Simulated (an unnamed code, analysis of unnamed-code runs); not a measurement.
# Zero-phonon line of the H2 (N-V-N)- centre in diamond (HSE06 on PBE structures), part 2 of 3

How near does this set-up come to the measured zero-phonon line? Subject: H2 (N-V-N)- centre in diamond. Set-up: HSE06 on PBE structures, 216-site cell, PBE lattice, 420 eV, k: the zone centre alone. The model is a cell of 216 host atoms with 1 site emptied, N put on another atom's site and N put on another atom's site. The excitation energy is a difference of total energies with one electron moved up within one spin channel. Exact exchange opens the gap, stiffens bonds and lessens the self-interaction error, at many times the cost.

unnamed code; HSE06 on PBE structures, 216-site cell, PBE lattice, 420 eV, k: the zone centre alone.

So far: The structure; Relaxation, charge −1; Ground state.

**4. Ground state at the level of the structure**

The ground state is solved at the level of the structure too, which shows how far its levels are spread.

This step: plane-wave PAW DFT, PBE; single point of a defect supercell.

File ground_geo/input.yaml:

```yaml
crystal:
  lattice:
    - [10.71474525, 0.0, 0.0]
    - [0.0, 10.71474525, 0.0]
    - [0.0, 0.0, 10.71474525]
  atoms:
    - { symbol: C, position: [-3.4024e-05, 9.3724e-05, 0.166754943] }
    - { symbol: C, position: [-3.4331e-05, 0.166645189, 0.000204159] }
    - { symbol: C, position: [0.166713206, -4.6416e-05, 6.2965e-05] }
    - { symbol: C, position: [0.166932794, 0.167002581, 0.167112958] }
    - { symbol: C, position: [0.083466841, 0.083572661, 0.250183416] }
    - { symbol: C, position: [0.083466011, 0.250072648, 0.083684749] }
    - { symbol: C, position: [0.250094106, 0.08352554, 0.083636661] }
    - { symbol: C, position: [0.250575186, 0.250669402, 0.250780895] }
    - { symbol: C, position: [0.000117456, -4.7252e-05, 0.500063108] }
    - { symbol: C, position: [0.000252129, 0.166854628, 0.333456853] }
    - { symbol: C, position: [0.16676251, 0.000322426, 0.333381874] }
    - { symbol: C, position: [0.166327127, 0.166244127, 0.500371662] }
    - { symbol: C, position: [0.083220981, 0.082966683, 0.583453176] }
    - { symbol: C, position: [0.083760254, 0.250274749, 0.417058934] }
    - { symbol: C, position: [0.250179725, 0.083616546, 0.416972375] }
    - { symbol: C, position: [0.248820698, 0.248893703, 0.583774643] }
    - { symbol: C, position: [-3.4246e-05, -0.000187194, 0.833371589] }
    - { symbol: C, position: [-0.00010611, 0.166418452, 0.666864513] }
    - { symbol: C, position: [0.166762156, -0.000416325, 0.666744282] }
    - { symbol: C, position: [0.166608224, 0.166394481, 0.833621381] }
    - { symbol: C, position: [0.083282235, 0.083191568, 0.916825336] }
    - { symbol: C, position: [0.083023573, 0.249636919, 0.750379055] }
    - { symbol: C, position: [0.24990617, 0.082821337, 0.750226108] }
    - { symbol: C, position: [0.249906327, 0.249789546, 0.917194787] }
    - { symbol: C, position: [0.000252978, 0.333346137, 0.166964884] }
    - { symbol: C, position: [0.000119284, 0.49995387, 6.2065e-05] }
    - { symbol: C, position: [0.166762914, 0.333272091, 0.000433141] }
    - { symbol: C, position: [0.16632795, 0.500262298, 0.166353] }
    - { symbol: C, position: [0.083759798, 0.416948595, 0.25038597] }
    - { symbol: C, position: [0.083221319, 0.583342491, 0.083076032] }
[... 77 lines left out ...]
    - { symbol: "N", position: [0.409033885, 0.409044928, 0.590973421] }
    - { symbol: "N", position: [0.409031696, 0.590866827, 0.409151816] }
[... 98 lines left out ...]
    - { symbol: C, position: [0.666770491, 0.666357288, 0.83312451] }
    - { symbol: C, position: [0.666771874, 0.833015719, 0.666466262] }
    - { symbol: C, position: [0.833532991, 0.666536057, 0.666645645] }
    - { symbol: C, position: [0.833303379, 0.833158062, 0.833268318] }
    - { symbol: C, position: [0.749911395, 0.749833832, 0.916639192] }
    - { symbol: C, position: [0.749912711, 0.91653087, 0.749942816] }
    - { symbol: C, position: [0.916839207, 0.749802537, 0.749912936] }
    - { symbol: C, position: [0.916602389, 0.916543213, 0.916652934] }
total_charge: -1
basis:
  ecutwfc: 420
  xc_grid: 2
hamiltonian:
  xc: pbe
kpoints:
  mp_grid: { grid: [1, 1, 1] }
magnetization:
  spin_polarized: true
  initial_magnetization: 1
  spin_locking: { lock_magnetization: hard }
scf:
  occupations: { method: fermi_dirac, width: 0.01 }
  max_iter: 120
  n_extra_bands: 20
  lower_state_search: "off"
output:
  forces: true
  eigenvalues: true
  eigenstates: { localisation: true }
checkpoint:
  read: "../relax.run"
  write: "../ground_geo.run"
  compress: false
  write_wavefunctions: true
  write_every: 100000
```

The run is started by

```sh
> dft run input.yaml --threads 32 --pin off --max-ram 84787MiB --backend cuda --events-out ev --progress --plain --runs-dir out --max-vram 78GiB
```

Numbers of over 12 decimals in the logs are rounded to 6 here.

Output:

```text
[...]
device memory: the entry about to start is reckoned to put 7.8 GiB on a device that reports 106.0 GiB free (of which the cap on the GPU budget leaves the run 78.0 GiB)
GPU FFT provider: cuFFT
GPU libraries: cuBLAS 13.8.1, cuFFT 12.4.0, cuSOLVER 12.3.2
GPU matrix products: emulated (plane waves: as basis.precision tells), large ones in fixed point in workspaces of 1.00 GiB
Crystal: 215 atoms, lattice volume = 1230.115 Å³
Basis set: ecut = 420 eV, 23871 PW (Γ), exchange–correlation on 144×144×144 points (8 copies of the dense FFT grid, shifted against one another)
Bands: 452, of which v1, the nominal top of the filled ones, is band 432 counted from 1 (431 counted from 0)
Symmetry: 4 space group operations
[...]
k-points: 1
[...]
GPU buffer pool allocated for 373248 grid points (all kernels)
GPU transforms: local potential and band sums: pruned to the plane-wave sphere, on 72×72×72
[...]
SCF iter   3: F=-54167.625525 eV  HF=-54167.625525 eV  |Δ(HF+E_count)|=   4.35e-9  Δρ=3.31e-7 (↑3.27e-7 ↓3.31e-7)  dr2=1.40e-9  dr2_m=7.99e-10  M=1.000 μB ∫|m|=1.158 μB  Hψ=2275
SCF 1 converged in 3 iterations: F = -54167.625525 eV  dr2 = 1.40e-9
[...]
SCF converged after 3 iterations
Magnetization: 1.0000 μB (432.0000 up, 431.0000 down)
Absolute magnetization: 1.1587 μB (∫|ρ↑−ρ↓|, with the PAW one-centre terms)
[...]
Per-site moments (μB) at R_I (Å): [(6.113255239573637e-6, 0.637732), (6.113255239580109e-6, 0.637732), (1.104728736176879e-5, 0.637710), [... 6 left out ...]
Free energy (F): -54167.625525 eV
[...]
Internal energy: -54167.625525 eV  (E = F + TS)
E sigma→0 (E₀):  -54167.625525 eV
Fermi energy:    15.962603 (↑ 16.382374, ↓ 15.740492) eV
[...]
--- Forces (eV/Å), atoms counted from 1 ---
  atom   1  C      0.00019238     0.00002970     0.00014447
  atom   2  C      0.00019238     0.00014447     0.00002970
  [... 4 atoms left out ...]
  [... 209 more lines of this table ...]
  max |Σ_I F_I| component: 1.59e-6 eV/Å
--- Band table (eV) ---
[...]
```

It took 2.6 s on 1 × NVIDIA GB200 with 32 threads of Arm Neoverse V2, shared host; peak memory 1.3 GiB; 11 s of CPU time.

This step gave:

| Item | Value |
| --- | --- |
| free energy | -54167.6255 eV |
| total moment | 1 μB |
| integral of the absolute spin density | 1.159 μB |
| spin contamination | 0.005177 |

From eigenstates.tsv, first k-point; energies on the run's zero. The participation number counts the atoms that a state is spread over, of 215; bands count from 0.

```csv
spin,band,energy (eV),occupation,participation,largest share on,share
down,425,11.885,1.00,17.6,N108,0.15
down,426,12.796,1.00,47.2,N108,0.09
down,427,13.007,1.00,208.3,C110,0.01
down,428,13.016,1.00,196.2,C110,0.01
down,429,13.562,1.00,13.7,N108,0.18
down,430,15.077,1.00,8.2,C110,0.23
down,431,16.404,0.00,6.0,C110,0.28
down,432,17.248,0.00,191.0,C3,0.01
down,433,17.263,0.00,198.2,C21,0.01
down,434,17.283,0.00,189.5,C7,0.01
down,435,17.304,0.00,192.8,C3,0.01
up,426,12.793,1.00,47.9,N108,0.09
up,427,12.977,1.00,183.6,C110,0.02
up,428,12.986,1.00,204.3,C110,0.01
up,429,13.560,1.00,13.6,N108,0.19
up,430,14.495,1.00,9.8,C110,0.21
up,431,15.521,1.00,5.5,C110,0.30
up,432,17.247,0.00,190.6,C22,0.01
up,433,17.261,0.00,198.4,C21,0.01
up,434,17.274,0.00,191.4,C35,0.01
up,435,17.301,0.00,193.2,C3,0.01
up,436,17.326,0.00,186.0,C3,0.01
```

Under PBE at the zone centre alone, the highest filled state is spin up, spread over 6 of 215 atoms, and the lowest empty one, 0.88 eV above it, is spin down, spread over 6 of 215 atoms.

The largest moments in the atoms' spheres: C111 0.18, C110 0.18, C142 0.01, C80 0.01, C157 0.01, C172 0.01 μB.

**5. Excited state at the ground state's structure**

One electron is moved to the upper level and held there by its overlap; at the ground state's structure the energy difference is the vertical absorption.

This step: plane-wave PAW DFT, HSE06; single point of a defect supercell on the structure relaxed with PBE.

excited/input.yaml, as its differences from ground_geo/input.yaml of step 4:

```diff
@@ -53,3 +53,3 @@
 hamiltonian:
-  xc: pbe
+  xc: hse06
 kpoints:
@@ -61,4 +61,9 @@
 scf:
-  occupations: { method: fermi_dirac, width: 0.01 }
-  max_iter: 120
+  occupations:
+    method: fermi_dirac
+    width: 0.01
+    excite:
+      from: { channel: down, k: 0, band: v2, track: overlap }
+      to: { channel: down, k: 0, band: v1, track: overlap }
+  max_iter: 150
   n_extra_bands: 20
@@ -67,7 +72,5 @@
   forces: true
-  eigenvalues: true
-  eigenstates: { localisation: true }
 checkpoint:
-  read: "../relax.run"
-  write: "../ground_geo.run"
+  read: "../ground.run"
+  write: "../excited.run"
   compress: false
```

Output:

```text
[...]
Warning: checkpoint.read: where the exact-exchange loop starts from the saved orbitals it accepts no state on its first cycle, because this run fills its levels by another recipe than the state's run did (scf.occupations, or the total moment that [...]
[...]
Crystal: 215 atoms, lattice volume = 1230.115 Å³
Basis set: ecut = 420 eV, 23871 PW (Γ), exchange–correlation on 144×144×144 points (8 copies of the dense FFT grid, shifted against one another)
Bands: 452, of which v1, the nominal top of the filled ones, is band 432 counted from 1 (431 counted from 0)
Symmetry: 4 space group operations
[...]
k-points: 1
Excitation: hole v2 ↓ at k 0, (0, 0, 0); particle v1 ↓ at k 0, (0, 0, 0); 1.000000e0 electrons a cell; the bands as a deck names them, k counted from 0 among the points solved; in brackets its point in fractional reciprocal coordinates
[...]
SCF 2 converged in 9 iterations: F = -54180.992551 eV  dr2 = 1.80e-10
[...]
Magnetization: 1.0000 μB (432.0000 up, 431.0000 down)
Absolute magnetization: 1.2392 μB (∫|ρ↑−ρ↓|, with the PAW one-centre terms)
[...]
Per-site moments (μB) at R_I (Å): [(2.1777779648880093e-6, 0.637732), (2.1777779648855126e-6, 0.637732), (1.5414423098843313e-5, 0.637710), [... 6 left out ...]
Free energy (F): -54180.992551 eV
[...]
Internal energy: -54180.992551 eV  (E = F + TS)
E sigma→0 (E₀):  -54180.992551 eV
Fermi energy:    16.408893 (↑ 16.411451, ↓ 15.291760) eV  (of the remaining states, beside the excitation)
[...]
--- Forces (eV/Å), atoms counted from 1 ---
  atom   1  C      0.00080068    -0.00063731     0.00124710
  atom   2  C      0.00080068     0.00124710    -0.00063731
  [... 4 atoms left out ...]
  [... 209 more lines of this table ...]
  max |Σ_I F_I| component: 5.85e-5 eV/Å
--- Band table (eV) ---
[...]
guard bands above this table: 19 of the run's 452 bands, where the rule asks 42: the bands that hold charge and the lowest empty level above them stay in the table. [...]
```

Elapsed: 17 s, on 1 × NVIDIA GB200 with 32 threads; peak memory 2.6 GiB; 61 s of CPU time.

This step gave:

| Quantity | Value |
| --- | --- |
| free energy | -54180.9926 eV |
| total moment | 1 μB |
| integral of the absolute spin density | 1.239 μB |
| spin contamination | 0.01404 |

**6. Relaxation in the excited state**

The zero-phonon line joins two minima, so the atoms are relaxed with the electron held in the upper level.

This step: plane-wave PAW DFT, PBE; Delta-SCF with one electron moved between two levels, relaxation of all atoms.

excited_relax/input.yaml, as its differences from excited/input.yaml of step 5:

```diff
@@ -53,3 +53,3 @@
 hamiltonian:
-  xc: hse06
+  xc: pbe
 kpoints:
@@ -73,4 +73,4 @@
 checkpoint:
-  read: "../ground.run"
-  write: "../excited.run"
+  read: "../ground_geo.run"
+  write: "../excited_relax.run"
   compress: false
@@ -78 +78,5 @@
   write_every: 100000
+relax:
+  f_tol: 0.02
+  max_steps: 50
+  escape_saddle: false
```

Output:

```text
[...]
Crystal: 215 atoms, lattice volume = 1230.115 Å³
Basis set: ecut = 420 eV, 23871 PW (Γ), exchange–correlation on 144×144×144 points (8 copies of the dense FFT grid, shifted against one another)
Bands: 452, of which v1, the nominal top of the filled ones, is band 432 counted from 1 (431 counted from 0)
Symmetry: 4 space group operations
[...]
k-points: 1
[...]
SCF iter   4: F=—  HF=-54166.312220 eV  |Δ(HF+E_count)|=   1.42e-2  Δρ=1.25e-3 (↑8.06e-4 ↓1.25e-3)  dr2=1.75e-2  dr2_m=7.20e-3  M=1.000 μB ∫|m|=1.163 μB  Hψ=1864
[...]
SCF 1 converged in 10 iterations: F = -54166.327215 eV  dr2 = 5.84e-9
[...]
relax step   1: F+E_penalty+E_count = -54166.32721451 eV  Δ(F+E_penalty+E_count) = +0.000e0 eV  max|allowed force component| = 1.588e0 eV/Å  Δτ_max = 0.0000 Å  (10 SCF iters, accepted)
[...]
Absolute magnetization: 1.1593 μB (∫|ρ↑−ρ↓|, with the PAW one-centre terms)
[...]
Per-site moments (μB) at R_I (Å): [(1.4003987628715463e-5, 0.637986), (1.4003987628717657e-5, 0.637986), (3.067636243172007e-5, 0.637945), [... 6 left out ...]
Free energy (F): -54166.572208 eV
[...]
Internal energy: -54166.572208 eV  (E = F + TS)
E sigma→0 (E₀):  -54166.572208 eV
[...]
--- Forces (eV/Å), atoms counted from 1 ---
  atom   1  C     -0.00078415    -0.00029791     0.00002898
  atom   2  C     -0.00078415     0.00002898    -0.00029791
  [... 4 atoms left out ...]
  [... 209 more lines of this table ...]
  max |Σ_I F_I| component: 2.52e-6 eV/Å
--- Band table (eV) ---
[...]
--- Relaxed structure (6 steps of the walk, 6 accepted, 0 SCFs on fresh bases) ---
  F+E_penalty+E_count = -54166.57220756 eV   max|allowed force component| = 9.478e-3 eV/Å
  atoms:
    - { symbol: C, position: [-4.729963009712642e-5, -1.9457115503073736e-5, 0.166785] }
    - { symbol: C, position: [-4.729963009703821e-5, 0.166675, 9.009676356668724e-5] }
    [... 4 atoms left out ...]
  [... 209 more lines of this table ...]
[key lines of the parts left out:]
SCF converged after 3 iterations
Magnetization: 1.0000 μB (432.0000 up, 431.0000 down)
```

Run time: 8.7 s. Hardware: 1 × NVIDIA GB200 with 32 threads; peak memory 1.5 GiB.

Relaxation path:

```csv
step,energy less that of the first step (eV),largest force component (eV/Å)
1,0.0000,1.5877
2,-0.2197,0.4911
3,-0.2414,0.2118
4,-0.2428,0.1272
5,-0.2450,0.0095
6,-0.2450,0.0095
```

Forces are held to the 4 operations that the run works with; a distortion that breaks them can't arise in this run.

The atoms that moved most (Å):

```csv
atom,dx,dy,dz,length
C111,-0.008,0.062,0.062,0.087
C110,-0.009,-0.061,-0.061,0.087
C138,0.004,0.033,0.033,0.047
C107,0.004,-0.033,-0.033,0.047
N109,0.031,-0.012,0.012,0.035
N108,0.031,0.012,-0.012,0.035
C142,-0.004,0.020,0.020,0.029
C80,-0.004,-0.020,-0.020,0.029
```

The atoms nearest to the centre after the run:

```csv
atom,distance (Å)
N109,1.655
N108,1.657
C110,1.701
C111,1.701
C177,2.505
C200,2.505
C176,2.505
C185,2.505
C106,2.506
C128,2.506
C105,2.506
C113,2.506
C130,2.520
C114,2.522
C107,2.527
C138,2.527
```

This step gave:

```
free energy                           : -54166.5722 eV
total moment                          : 1 μB
integral of the absolute spin density : 1.159 μB
spin contamination                    : 0.007250
```

The relaxation ends 1.1 meV an atom lower, with a largest force component of 0.0095 eV/Å.

**7. Ground state at the excited state's structure**

The ground state at the excited structure gives the vertical emission.

This step: plane-wave PAW DFT, HSE06; single point of a defect supercell on the structure relaxed with PBE.

File ground_at_excited/input.yaml:

```yaml
crystal:
  lattice:
    - [10.71474525, 0.0, 0.0]
    - [0.0, 10.71474525, 0.0]
    - [0.0, 0.0, 10.71474525]
  atoms:
    - { symbol: C, position: [-4.73e-05, -1.9457e-05, 0.1667847] }
    - { symbol: C, position: [-4.73e-05, 0.166675146, 9.0097e-05] }
    - { symbol: C, position: [0.166640296, -4.6839e-05, 6.2715e-05] }
    - { symbol: C, position: [0.1668451, 0.166887522, 0.166997076] }
    - { symbol: C, position: [0.083418297, 0.083461025, 0.250156944] }
    - { symbol: C, position: [0.083418297, 0.25004739, 0.083570579] }
    - { symbol: C, position: [0.250014825, 0.083437634, 0.083547188] }
    - { symbol: C, position: [0.250518622, 0.250451932, 0.250561486] }
    - { symbol: C, position: [0.000303637, -4.6839e-05, 0.500062715] }
    - { symbol: C, position: [0.000303121, 0.166853822, 0.333418981] }
    - { symbol: C, position: [0.166673479, 0.000117965, 0.333405618] }
    - { symbol: C, position: [0.166618535, 0.166544676, 0.500218315] }
    - { symbol: C, position: [0.083311428, 0.083280933, 0.583383454] }
    - { symbol: C, position: [0.083830672, 0.250410233, 0.4170073] }
    - { symbol: C, position: [0.250078193, 0.083483796, 0.416844269] }
    - { symbol: C, position: [0.249532584, 0.2493168, 0.583647641] }
    - { symbol: C, position: [-4.73e-05, -7.422e-05, 0.833340731] }
    - { symbol: C, position: [-0.000177353, 0.166754156, 0.666685902] }
    - { symbol: C, position: [0.166673479, -0.000211643, 0.666719813] }
    - { symbol: C, position: [0.166528531, 0.166557514, 0.833458362] }
    - { symbol: C, position: [0.083255195, 0.083260056, 0.91675582] }
    - { symbol: C, position: [0.083112558, 0.249887451, 0.750128425] }
    - { symbol: C, position: [0.249831132, 0.083021104, 0.750163541] }
    - { symbol: C, position: [0.249831132, 0.249852336, 0.916994773] }
    - { symbol: C, position: [0.000303121, 0.333309427, 0.166963375] }
    - { symbol: C, position: [0.000303637, 0.499953161, 6.2715e-05] }
    - { symbol: C, position: [0.166673479, 0.333296064, 0.000227519] }
    - { symbol: C, position: [0.166618535, 0.500108761, 0.16665423] }
    - { symbol: C, position: [0.083830672, 0.416897746, 0.250519787] }
    - { symbol: C, position: [0.083311428, 0.5832739, 0.083390487] }
[... 77 lines left out ...]
    - { symbol: "N", position: [0.411949252, 0.410134463, 0.589881414] }
    - { symbol: "N", position: [0.411949252, 0.58977186, 0.410244016] }
[... 98 lines left out ...]
    - { symbol: C, position: [0.666665795, 0.666897815, 0.833744959] }
    - { symbol: C, position: [0.666665795, 0.833635406, 0.667007369] }
    - { symbol: C, position: [0.833248583, 0.666656108, 0.666765662] }
    - { symbol: C, position: [0.833341776, 0.833267458, 0.833377012] }
    - { symbol: C, position: [0.750012517, 0.749984612, 0.916955866] }
    - { symbol: C, position: [0.750012517, 0.916846312, 0.750094166] }
    - { symbol: C, position: [0.916776284, 0.749854408, 0.749963962] }
    - { symbol: C, position: [0.916632314, 0.916593173, 0.916702727] }
total_charge: -1
basis:
  ecutwfc: 420
  xc_grid: 2
hamiltonian:
  xc: hse06
kpoints:
  mp_grid: { grid: [1, 1, 1] }
magnetization:
  spin_polarized: true
  initial_magnetization: 1
  spin_locking: { lock_magnetization: hard }
scf:
  occupations: { method: fermi_dirac, width: 0.01 }
  max_iter: 120
  n_extra_bands: 20
  lower_state_search: "off"
output:
  forces: true
checkpoint:
  read: "../ground.run"
  write: "../ground_at_excited.run"
  compress: false
  write_wavefunctions: true
  write_every: 100000
```

Output:

```text
[...]
Crystal: 215 atoms, lattice volume = 1230.115 Å³
Basis set: ecut = 420 eV, 23871 PW (Γ), exchange–correlation on 144×144×144 points (8 copies of the dense FFT grid, shifted against one another)
Bands: 452, of which v1, the nominal top of the filled ones, is band 432 counted from 1 (431 counted from 0)
Symmetry: 4 space group operations
[...]
k-points: 1
[...]
SCF iter   2: F=—  HF=-54167.535305 eV  |Δ(HF+E_count)|=   1.83e-1  Δρ=3.99e-3 (↑3.99e-3 ↓3.80e-3)  dr2=2.72e-1  dr2_m=7.19e-3  M=1.000 μB ∫|m|=1.185 μB  Hψ=1878
[...]
SCF iter   7: F=-54167.456161 eV  HF=-54167.456170 eV  |Δ(HF+E_count)|=   7.14e-6  Δρ=3.58e-5 (↑3.58e-5 ↓3.29e-5)  dr2=2.67e-5  dr2_m=1.01e-5  M=1.000 μB ∫|m|=1.171 μB  Hψ=2285
SCF 1 stopped early in 7 iterations: F = -54167.456161 eV  dr2 = 2.67e-5
[...]
SCF iter   8: F=-54182.311688 eV  HF=-54182.311688 eV  |Δ(HF+E_count)|=  1.96e-10  Δρ=1.45e-7 (↑1.13e-7 ↓1.45e-7)  dr2=4.46e-10  dr2_m=1.14e-10  M=1.000 μB ∫|m|=1.252 μB sched 1.00e-12)  Hψ=1768
SCF 3 converged in 8 iterations: F = -54182.311688 eV  dr2 = 4.46e-10
[...]
Magnetization: 1.0000 μB (432.0000 up, 431.0000 down)
Absolute magnetization: 1.2521 μB (∫|ρ↑−ρ↓|, with the PAW one-centre terms)
[...]
Per-site moments (μB) at R_I (Å): [(-3.4037947357118956e-6, 0.637986), (-3.403794735707734e-6, 0.637986), (3.5208639200989915e-6, 0.637945), [... 6 left out ...]
Free energy (F): -54182.311688 eV
[...]
Internal energy: -54182.311688 eV  (E = F + TS)
E sigma→0 (E₀):  -54182.311688 eV
Fermi energy:    15.912599 (↑ 16.214776, ↓ 15.912599) eV
[...]
--- Forces (eV/Å), atoms counted from 1 ---
  atom   1  C     -0.00164645     0.00021838    -0.00264957
  atom   2  C     -0.00164645    -0.00264957     0.00021838
  [... 4 atoms left out ...]
  [... 209 more lines of this table ...]
  max |Σ_I F_I| component: 2.74e-6 eV/Å
--- Band table (eV) ---
[...]
```

Elapsed: 17 s, on 1 × NVIDIA GB200 with 32 threads; peak memory 2.5 GiB.

This step gave:

```
free energy                           : -54182.3117 eV
total moment                          : 1 μB
integral of the absolute spin density : 1.252 μB
spin contamination                    : 0.01182
```

(Continued in part 3 of 3.)

[Logs are printed without paths, hosts, clocks, repeated set-up lines and the standing remarks that a program may print on its own settings, such as how far it seeks lower states.]

[Hosts, paths, dates, database ids (printed as entryN), source tags and the programs' standing remarks are cut or masked in the printed files.]

[For some hosts the program warned that the k-mesh of the response run may be too coarse for force constants and the static dielectric constant; such warnings are not shown here.]
